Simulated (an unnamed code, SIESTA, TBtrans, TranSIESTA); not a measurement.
# Transport through 2 layers of graphene between Cu(111) leads, 3.35 Å off each face (relaxed at zero bias, lead layers held), part 5 of 6

A study of how the conductance of 2 layers of graphene between Cu(111) leads, 3.35 Å off each face (relaxed at zero bias, lead layers held) changes with the level of theory. The current runs along the third cell vector; the first and last atoms are layers of the leads.

SIESTA 5.4.2, the unnamed code, TranSIESTA 5.4.2 and TBtrans 5.4.2; PBE, numerical atomic orbitals (DZP), PseudoDojo norm-conserving files converted to PSML; other levels are named step by step (the session's first sound run).

So far, transmission at the Fermi level: step 3 (the same cell by plane waves, PBE) 8.0e-4; step 6 (TBtrans, PBE PseudoDojo norm-conserving, case PBE, DZP) 7.2e-4; step 9 (TBtrans, PBE PseudoDojo norm-conserving, case periodic cell) 7.3e-4; step 10 (TBtrans, PBE PseudoDojo norm-conserving, case basis TZP) 7.8e-4; step 11 (TBtrans, PBE PseudoDojo norm-conserving, case basis DZ) 2.3e-4.

In doubt: a PseudoDojo file used here is known to give poor structures and forces, which bears on pressures, cells, forces and phonons.

### Step 13. The electrode run with other settings

This step: PBE, numerical atomic orbitals (DZP), PseudoDojo norm-conserving files converted to PSML; periodic bulk run (SIESTA 5.4.2).

System of this step: principal layer of the lead. It takes space group Fm-3m (No. 225, cubic). Conventional cell: a = 3.640 Å, b = 3.640 Å, c = 3.640 Å, α = 90.00°, β = 90.00°, γ = 90.00°. Nearest to Cu lie 12 Cu at 2.57 Å.

Input file ELEC.fdf:

```
SystemLabel ELEC
NumberOfAtoms 3
NumberOfSpecies 2
%block ChemicalSpeciesLabel
  1 29 Cu
  2 6 C
%endblock ChemicalSpeciesLabel
LatticeConstant 1.0 Ang
%block LatticeVectors
  2.573869 0.000000 0.000000
  1.286934 2.229036 0.000000
  0.000000 0.000000 6.304665
%endblock LatticeVectors
AtomicCoordinatesFormat Ang
%block AtomicCoordinatesAndAtomicSpecies
  0.000000 0.000000 1.050777 1
  1.286934 0.743012 3.152332 1
  2.573869 1.486024 5.253887 1
%endblock AtomicCoordinatesAndAtomicSpecies
XC.Functional GGA
XC.Authors PBE
PAO.BasisSize DZP
PAO.EnergyShift 0.01 Ry
PAO.SplitNorm 0.15
Mesh.Cutoff 40 Ry
ElectronicTemperature 300 K
Spin non-polarized
MaxSCFIterations 100
SCF.MustConverge true
SCF.DM.Tolerance 0.0001
SCF.H.Tolerance 0.001 eV
SCF.Mixer.Method Pulay
SCF.Mixer.Weight 0.05
SCF.Mixer.History 10
WriteMullikenPop 1
%block kgrid.MonkhorstPack
  10 0 0 0.0
  0 10 0 0.0
  0 0 16 0.0
%endblock kgrid.MonkhorstPack
Diag.ParallelOverK true
TS.HS.Save true
TS.DE.Save true
```

Launch:

```sh
$ OMP_NUM_THREADS=1 mpirun -n 8 siesta ELEC.fdf > dzp.v0.lead.out
```

What it wrote:

```text
[set-up: chosen lines alone; mixer, timer, moment and ruler lines and repeats of a warning are left out throughout]
                           *  WELCOME TO SIESTA  *
reinit: Reading from file ELEC.fdf
reinit: System Label: ELEC
Semicore shell(s) with  8 electrons included in the valence for Cu
%block PAO.Basis                 # Define Basis set
# WARNING: This information might be incomplete!
Cu                    5                    # Species label, number of l-shells
 n=3   0   1                         # n, l, Nzeta
   2.152
   1.000
 n=4   0   2                         # n, l, Nzeta
   6.292      4.520
   1.000      1.000
 n=3   1   1                         # n, l, Nzeta
   2.384
   1.000
 n=4   1   1                         # n, l, Nzeta
   6.292
   1.000
 n=3   2   2                         # n, l, Nzeta
   4.057      2.474
   1.000      1.000
C                     2                    # Species label, number of l-shells
 n=2   0   2                         # n, l, Nzeta
   4.484      3.048
   1.000      1.000
 n=2   1   2 P   1                   # n, l, Nzeta, Polarization, NzetaPol
   5.436      3.692
   1.000      1.000
%endblock PAO.Basis
siesta: System type = bulk
initatomlists: Number of atoms, orbitals, and projectors:      3    57    54
redata: Spin configuration                          = none
redata: Mesh Cutoff                                 =    40.0000 Ry
redata: Max. number of SCF Iter                     =      100
Total number of electrons:    57.000000
siesta: k-grid: Number of k-points = 860
Attempting to read DM from file... Failed...
InitMesh: MESH = 10 x 10 x 24 = 2400
InitMesh: Mesh cutoff (required, used) =    40.000    40.050 Ry
[...]
iscf     Eharris(eV)        E_KS(eV)     FreeEng(eV)     dDmax    Ef(eV) dHmax(eV)
   scf:    1   -15370.400768   -15455.957848   -15455.964451  3.271002  4.391882 26.874524
   scf:    2   -15480.003441   -15468.356582   -15468.363008  0.455697  3.614706 22.447356
   scf:    3   -15504.878382   -15498.453893   -15498.456167  1.749886 -0.549215  2.693174
   scf:    4   -15497.902448   -15498.200628   -15498.202971  0.048992 -0.691380  4.264546
   scf:    5   -15498.321762   -15498.544639   -15498.548460  0.155767 -0.286724  2.104512
   scf:    6   -15497.235137   -15498.211931   -15498.214197  0.105259 -0.560989  4.822803
   scf:    7   -15498.751719   -15498.557115   -15498.559894  0.102322 -0.485467  1.451755
   scf:    8   -15498.385563   -15498.561144   -15498.564604  0.027445 -0.525236  1.356222
   scf:    9   -15498.604596   -15498.609529   -15498.612764  0.032072 -0.545241  0.146630
   scf:   10   -15498.604957   -15498.607707   -15498.610849  0.002967 -0.557852  0.332598
   scf:   11   -15498.610484   -15498.610349   -15498.613560  0.002526 -0.558744  0.015978
   scf:   12   -15498.610352   -15498.610351   -15498.613560  0.000057 -0.558898  0.016238
   scf:   13   -15498.610383   -15498.610369   -15498.613567  0.000776 -0.559980  0.002068
mix: Pulay -- inversion failed, > SVD [rank/size] 6 / 9
   scf:   14   -15498.610369   -15498.610370   -15498.613567  0.000068 -0.559856  0.001752
   scf:   15   -15498.610368   -15498.610369   -15498.613567  0.000012 -0.559814  0.000182
SCF Convergence by DM+H criterion
max |DM_out - DM_in|         :     0.0000121445
max |H_out - H_in|      (eV) :     0.0001821268
SCF cycle converged after 15 iterations
[...]
siesta: E_KS(eV) =           -15498.6104
[...]
Max    0.269816    constrained
[...]
siesta: Final energy (eV):
siesta:  Band Struct. =   -2101.597065
siesta:       Kinetic =    7098.560297
siesta:       Hartree =    4649.351710
siesta:         Edftu =       0.000000
siesta:       Eso     =       0.000000
siesta:    Ext. field =       0.000000
siesta:         Exch. =   -1824.742638
siesta:         Corr. =     -96.815651
siesta:     Bulk bias =       0.000000
siesta:   Exch.-corr. =   -1921.558289
siesta:  Ion-electron =  -16529.162219
siesta:       Ion-ion =   -8795.801868
siesta:       Ekinion =       0.000000
siesta: D3 dispersion =       0.000000
siesta:         Total =  -15498.610369
siesta:         Fermi =      -0.559814
siesta: Atomic forces (eV/Ang):
siesta:      1   -0.000000    0.000000    0.002269
siesta:      2    0.269816    0.155924   -0.048428
siesta:      3   -0.269816   -0.155924    0.051926
siesta: ----------------------------------------
siesta:    Tot   -0.000000    0.000000    0.005768
[...]
WARNING: BASIS_ENTHALPY and BASIS_HARRIS_ENTHALPY files are deprecated. They will be removed in future releases.
[...]
Mulliken Atomic Populations:
Atom #   charge [q] valence [e]  Species
     1     0.001216   18.998784  Cu
     2    -0.000608   19.000608  Cu
     3    -0.000608   19.000608  Cu
--------------------
 Total     0.000000
[...]
Job completed
Job completed
```

The run finished. A setting was moved off its sound value on purpose, so it serves as a test and not as the result.

The fault put into the input: a real-space mesh far too coarse (mesh = 40).

The mesh can't hold the hard parts of the density, so energies and potentials ripple from atom to atom; 250 to 300 Ry serves these files.

(Continued in part 6 of 6.)

[Logs are printed without paths, hosts, clocks, repeated set-up lines and the standing remarks that a program may print on its own settings, such as how far it seeks lower states.]

[Hosts, paths, dates, database ids (printed as entryN), source tags and the programs' standing remarks are cut or masked in the printed files.]

[The hand estimate by Mott's formula is printed only where it lies within 25 % of the full integral.]
